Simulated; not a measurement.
# Ta(100) with 4 layers of random Ta-Li, 2x2: scattering by chemical disorder, part 2 of 2

Wanted: resistance against the alloy's length, first Ta(100) with 4 layers of random Ta-Li, 2x2.

unnamed code; plane-wave DFT, PBE, PAW files; ballistic transport by layer matching (Landauer), zero bias; PAW set soft_1.

So far. Step 3 (With 8 alloy layers): Over the solved energies the transmission per spin lies between 3.77 and 4.04, out of 10.3 channels of the lead on average (up to 10.5).

### Step 4. With 12 alloy layers

In 12 layers a share of 0.125 of the sites is given to Li at random. A fresh draw is used; the growth of the resistance with length is what counts.

System of this step: Ta(100) with 12 layers of random Ta-Li, 2x2. The cell holds 88 atoms: 82 Ta and 6 Li. Cell: a = 6.605 Å, b = 6.605 Å, c = 36.328 Å, α = 90.0°, β = 90.0°, γ = 90.0°. It derives from Ta. Regions: lead, 40 atoms (40 Ta); scattering region, 48 atoms (42 Ta and 6 Li). The structure is stacked along c, and the current runs across the ab planes.

Contents of input.yaml:

```yaml
crystal:
  lattice:
    - [6.60512, 0.0, 0.0]
    - [0.0, 6.60512, 0.0]
    - [0.0, 0.0, 36.32816]
  atoms:
    - { symbol: Ta, position: [0.0, 0.0, 0.0227272727] }
    - { symbol: Ta, position: [0.0, 0.5, 0.0227272727] }
    - { symbol: Ta, position: [0.5, 0.0, 0.0227272727] }
    - { symbol: Ta, position: [0.5, 0.5, 0.0227272727] }
    - { symbol: Ta, position: [0.25, 0.25, 0.0681818182] }
    - { symbol: Ta, position: [0.25, 0.75, 0.0681818182] }
    - { symbol: Ta, position: [0.75, 0.25, 0.0681818182] }
    - { symbol: Ta, position: [0.75, 0.75, 0.0681818182] }
    - { symbol: Ta, position: [0.0, 0.0, 0.1136363636] }
    - { symbol: Ta, position: [0.0, 0.5, 0.1136363636] }
    - { symbol: Ta, position: [0.5, 0.0, 0.1136363636] }
    - { symbol: Ta, position: [0.5, 0.5, 0.1136363636] }
    - { symbol: Ta, position: [0.25, 0.25, 0.1590909091] }
    - { symbol: Ta, position: [0.25, 0.75, 0.1590909091] }
    - { symbol: Ta, position: [0.75, 0.25, 0.1590909091] }
    - { symbol: Ta, position: [0.75, 0.75, 0.1590909091] }
    - { symbol: Ta, position: [0.0, 0.0, 0.2045454545] }
    - { symbol: Ta, position: [0.0, 0.5, 0.2045454545] }
    - { symbol: Ta, position: [0.5, 0.0, 0.2045454545] }
    - { symbol: Ta, position: [0.5, 0.5, 0.2045454545] }
    - { symbol: Ta, position: [0.25, 0.25, 0.25] }
    - { symbol: Ta, position: [0.25, 0.75, 0.25] }
    - { symbol: Ta, position: [0.75, 0.25, 0.25] }
    - { symbol: Ta, position: [0.75, 0.75, 0.25] }
    - { symbol: Ta, position: [0.0, 0.0, 0.2954545455] }
    - { symbol: Ta, position: [0.0, 0.5, 0.2954545455] }
    - { symbol: Ta, position: [0.5, 0.0, 0.2954545455] }
    - { symbol: Ta, position: [0.5, 0.5, 0.2954545455] }
    - { symbol: Ta, position: [0.25, 0.25, 0.3409090909] }
    - { symbol: Ta, position: [0.25, 0.75, 0.3409090909] }
    - { symbol: Ta, position: [0.75, 0.25, 0.3409090909] }
    - { symbol: Ta, position: [0.75, 0.75, 0.3409090909] }
    - { symbol: Ta, position: [0.0, 0.0, 0.3863636364] }
    - { symbol: Li, position: [0.0, 0.5, 0.3863636364] }
    - { symbol: Ta, position: [0.5, 0.0, 0.3863636364] }
    - { symbol: Ta, position: [0.5, 0.5, 0.3863636364] }
    - { symbol: Ta, position: [0.25, 0.25, 0.4318181818] }
    - { symbol: Ta, position: [0.25, 0.75, 0.4318181818] }
    - { symbol: Ta, position: [0.75, 0.25, 0.4318181818] }
    - { symbol: Li, position: [0.75, 0.75, 0.4318181818] }
    - { symbol: Ta, position: [0.0, 0.0, 0.4772727273] }
    - { symbol: Ta, position: [0.0, 0.5, 0.4772727273] }
    - { symbol: Li, position: [0.5, 0.0, 0.4772727273] }
    - { symbol: Ta, position: [0.5, 0.5, 0.4772727273] }
    - { symbol: Ta, position: [0.25, 0.25, 0.5227272727] }
    - { symbol: Li, position: [0.25, 0.75, 0.5227272727] }
    - { symbol: Ta, position: [0.75, 0.25, 0.5227272727] }
    - { symbol: Ta, position: [0.75, 0.75, 0.5227272727] }
    - { symbol: Ta, position: [0.0, 0.0, 0.5681818182] }
    - { symbol: Ta, position: [0.0, 0.5, 0.5681818182] }
    - { symbol: Li, position: [0.5, 0.0, 0.5681818182] }
    - { symbol: Ta, position: [0.5, 0.5, 0.5681818182] }
    - { symbol: Ta, position: [0.25, 0.25, 0.6136363636] }
    - { symbol: Ta, position: [0.25, 0.75, 0.6136363636] }
    - { symbol: Ta, position: [0.75, 0.25, 0.6136363636] }
    - { symbol: Ta, position: [0.75, 0.75, 0.6136363636] }
    - { symbol: Ta, position: [0.0, 0.0, 0.6590909091] }
    - { symbol: Li, position: [0.0, 0.5, 0.6590909091] }
    - { symbol: Ta, position: [0.5, 0.0, 0.6590909091] }
    - { symbol: Ta, position: [0.5, 0.5, 0.6590909091] }
    - { symbol: Ta, position: [0.25, 0.25, 0.7045454545] }
    - { symbol: Ta, position: [0.25, 0.75, 0.7045454545] }
    - { symbol: Ta, position: [0.75, 0.25, 0.7045454545] }
    - { symbol: Ta, position: [0.75, 0.75, 0.7045454545] }
    - { symbol: Ta, position: [0.0, 0.0, 0.75] }
    - { symbol: Ta, position: [0.0, 0.5, 0.75] }
    - { symbol: Ta, position: [0.5, 0.0, 0.75] }
    - { symbol: Ta, position: [0.5, 0.5, 0.75] }
    - { symbol: Ta, position: [0.25, 0.25, 0.7954545455] }
    - { symbol: Ta, position: [0.25, 0.75, 0.7954545455] }
    - { symbol: Ta, position: [0.75, 0.25, 0.7954545455] }
    - { symbol: Ta, position: [0.75, 0.75, 0.7954545455] }
    - { symbol: Ta, position: [0.0, 0.0, 0.8409090909] }
    - { symbol: Ta, position: [0.0, 0.5, 0.8409090909] }
    - { symbol: Ta, position: [0.5, 0.0, 0.8409090909] }
    - { symbol: Ta, position: [0.5, 0.5, 0.8409090909] }
    - { symbol: Ta, position: [0.25, 0.25, 0.8863636364] }
    - { symbol: Ta, position: [0.25, 0.75, 0.8863636364] }
    - { symbol: Ta, position: [0.75, 0.25, 0.8863636364] }
    - { symbol: Ta, position: [0.75, 0.75, 0.8863636364] }
    - { symbol: Ta, position: [0.0, 0.0, 0.9318181818] }
    - { symbol: Ta, position: [0.0, 0.5, 0.9318181818] }
    - { symbol: Ta, position: [0.5, 0.0, 0.9318181818] }
    - { symbol: Ta, position: [0.5, 0.5, 0.9318181818] }
    - { symbol: Ta, position: [0.25, 0.25, 0.9772727273] }
    - { symbol: Ta, position: [0.25, 0.75, 0.9772727273] }
    - { symbol: Ta, position: [0.75, 0.25, 0.9772727273] }
    - { symbol: Ta, position: [0.75, 0.75, 0.9772727273] }
kpoints:
  mp_grid: { grid: [4, 4, 1] }
hamiltonian:
  xc: pbe
  pseudopotentials: { kind: paw, paw: { folder: soft_1 } }
scf:
  occupations: { method: fermi_dirac, width: 0.1 }
output:
  transmission: { leads: [[0, 4]], kmesh: [8, 8], e_range: [-0.05, 0.05], de: 0.05 }
  write_potential: true
  write_density: true
  volumetric_format: npy
```

On the command line:

```
$ dft run input.yaml --threads 4 --pin off --max-ram 15360MiB --backend cpu --events-out ev --progress --plain --runs-dir out
```

Numbers of over 12 decimals in the logs are rounded to 6 here.

Log:

```text
[...]
Crystal: 88 atoms, lattice volume = 1584.911 Å³
Basis set: ecut = 420 eV, 30897 PW (Γ)
Bands: 651, of which v1, the nominal top of the filled ones, is band 542 counted from 1 (541 counted from 0)
Symmetry: 1 space group operations
[...]
k-points: 10 of 16 (time reversal used)
[...]
SCF iter   1: F=—  HF=-815757.278786 eV  |F-HF|=—  |Δ(HF+E_count)|=         —  Δρ=4.15e-2  dr2=1.39e2  ethr=3.10e-3  ⟨swp⟩=6.4  Hψ=26204  notcnv=0  defer=16
[...]
SCF iter   9: F=-815746.740799 eV  HF=-815746.740799 eV  |F-HF|=1.61e-8  |Δ(HF+E_count)|=   1.14e-8  Δρ=5.29e-7  dr2=2.06e-8  ethr=9.23e-12  ⟨swp⟩=12.4  Hψ=17038  notcnv=0
SCF 1 converged in 9 iterations: F = -815746.740799 eV  dr2 = 2.06e-8
[...]
transmission: 228 of 2278 steps passed
transmission: 456 of 2278 steps passed
[...]
transmission: 2278 of 2278 steps passed
SCF converged after 9 iterations
Free energy (F): -815746.740799 eV
[...]
Internal energy: -815743.109405 eV  (E = F + TS)
E sigma→0 (E₀):  -815744.925102 eV
Entropy (-TS):   -3.631395 eV (-41.266 meV/atom)
Fermi energy:    17.342097 eV
[...]
--- Band table (eV; the first three rows and the last of 10) ---
  k-point 0: bands = [... 538 lower, 17.9844, 18.0009, 18.0062, 18.0118, 18.0145, 18.0151, 18.0165, 18.0265, ... 105 higher]
  k-point 1: bands = [... 538 lower, 17.6094, 17.6226, 17.6430, 17.6526, 17.6561, 17.6877, 17.7028, 17.7219, ... 105 higher]
  k-point 2: bands = [... 538 lower, 17.2013, 17.2082, 17.2382, 17.2486, 17.2787, 17.3270, 17.3355, 17.3775, ... 105 higher]
  k-point 9: bands = [... 538 lower, 16.7099, 16.7232, 16.7276, 16.7320, 16.7416, 16.7510, 16.7536, 16.7677, ... 105 higher]
--- Transmission ---
  basis      : 377 plane waves across, 67 finite elements along
  points     : 34, standing for a mesh of 8 x 8
[...]
channels       : 1.048438e1 a spin
[...]
junction   : crystal 0 to crystal 0, 0.95 to 35.63 Å
    transmission   : 3.715705e0 a spin
[...]
```

It took 28 min on 4 threads of Arm Neoverse V2, shared host; peak memory 8.3 GiB.

Numbers from this step:

```
free energy                                   : -815746.7408 eV
energy at zero smearing                       : -815744.9251 eV
Fermi energy                                  : 17.34 eV
transmission per spin nearest the Fermi level : 3.716
step of the lead's potential                  : 3.4 meV
```

Per spin. Transmission, zone mean against energy, zero at the Fermi level:

| energy (eV) | transmission, zone mean |
| --- | --- |
| -0.0500 | 3.79 |
| 0.0000 | 3.72 |
| 0.0500 | 3.58 |

Over the solved energies the transmission per spin lies between 3.58 and 3.79, out of 10.2 channels of the lead on average (up to 10.5).

### Step 5. The fit

This step: plane-wave DFT, PBE, PAW files; ballistic transport by layer matching (Landauer), zero bias; residual resistivity from the slope of the area resistance, atoms on the host's lattice; PAW set soft_1.

This step gave:

| Item | Value |
| --- | --- |
| resistivity | 36.72 µΩ cm |
| intercept | 0.2994 fΩ m² |
| scatter about the fit | 0.07603 fΩ m² |

Resistance, by row:

```csv
run,length (Å),T,channels N,RA (fΩ m²)
n4,6.605,5.417,10.21,0.4882
n8,13.21,3.913,10.3,0.892
n12,19.82,3.693,10.21,0.9733
```

Table of area resistance by length of the alloy:

```csv
length of the alloy (Å),area resistance (fΩ m²)
6.61,0.488
13.21,0.892
19.82,0.973
```

The area resistance goes from 0.49 to 0.97 fΩ m² between 6.6 and 19.8 Å, a slope of 37 µΩ cm.

By hand from the end points: (0.9733 − 0.4882) fΩ m² / (19.82 − 6.61) Å = 37 µΩ cm, since 1 fΩ m² per Å is 1000 µΩ cm.

### Step 6. Outcome

```json
{"resistivity from the slope": "36.7 µΩ cm", "area resistance over 6.61 Å": "0.488 fΩ m²", "area resistance over 13.2 Å": "0.892 fΩ m²", "area resistance over 19.8 Å": "0.973 fΩ m²"}
```

The slope gives 37 µΩ cm. The points scatter by 0.076 fΩ m² about the line, with one random draw a length in a 2x2 cell, so the slope is a rough value. Read with a model of isotropic scattering on a spherical Fermi surface and the lead's 1.8×10¹⁵ S/m², this slope means a mean free path near 11 Å; over these lengths the model's slope is within 3 % of its bulk resistivity. The draw over the shortest length came out nearly ordered, with 32 symmetry operations, so that point is a poor sample of a random alloy. The atoms sit on the host's lattice, so scattering by size misfit is left out. Spin-orbit coupling is left out, which matters for Ta.

[Logs are printed without paths, hosts, clocks, repeated set-up lines and the standing remarks that a program may print on its own settings, such as how far it seeks lower states.]

[Hosts, paths, dates, database ids (printed as entryN), source tags and the programs' standing remarks are cut or masked in the printed files.]
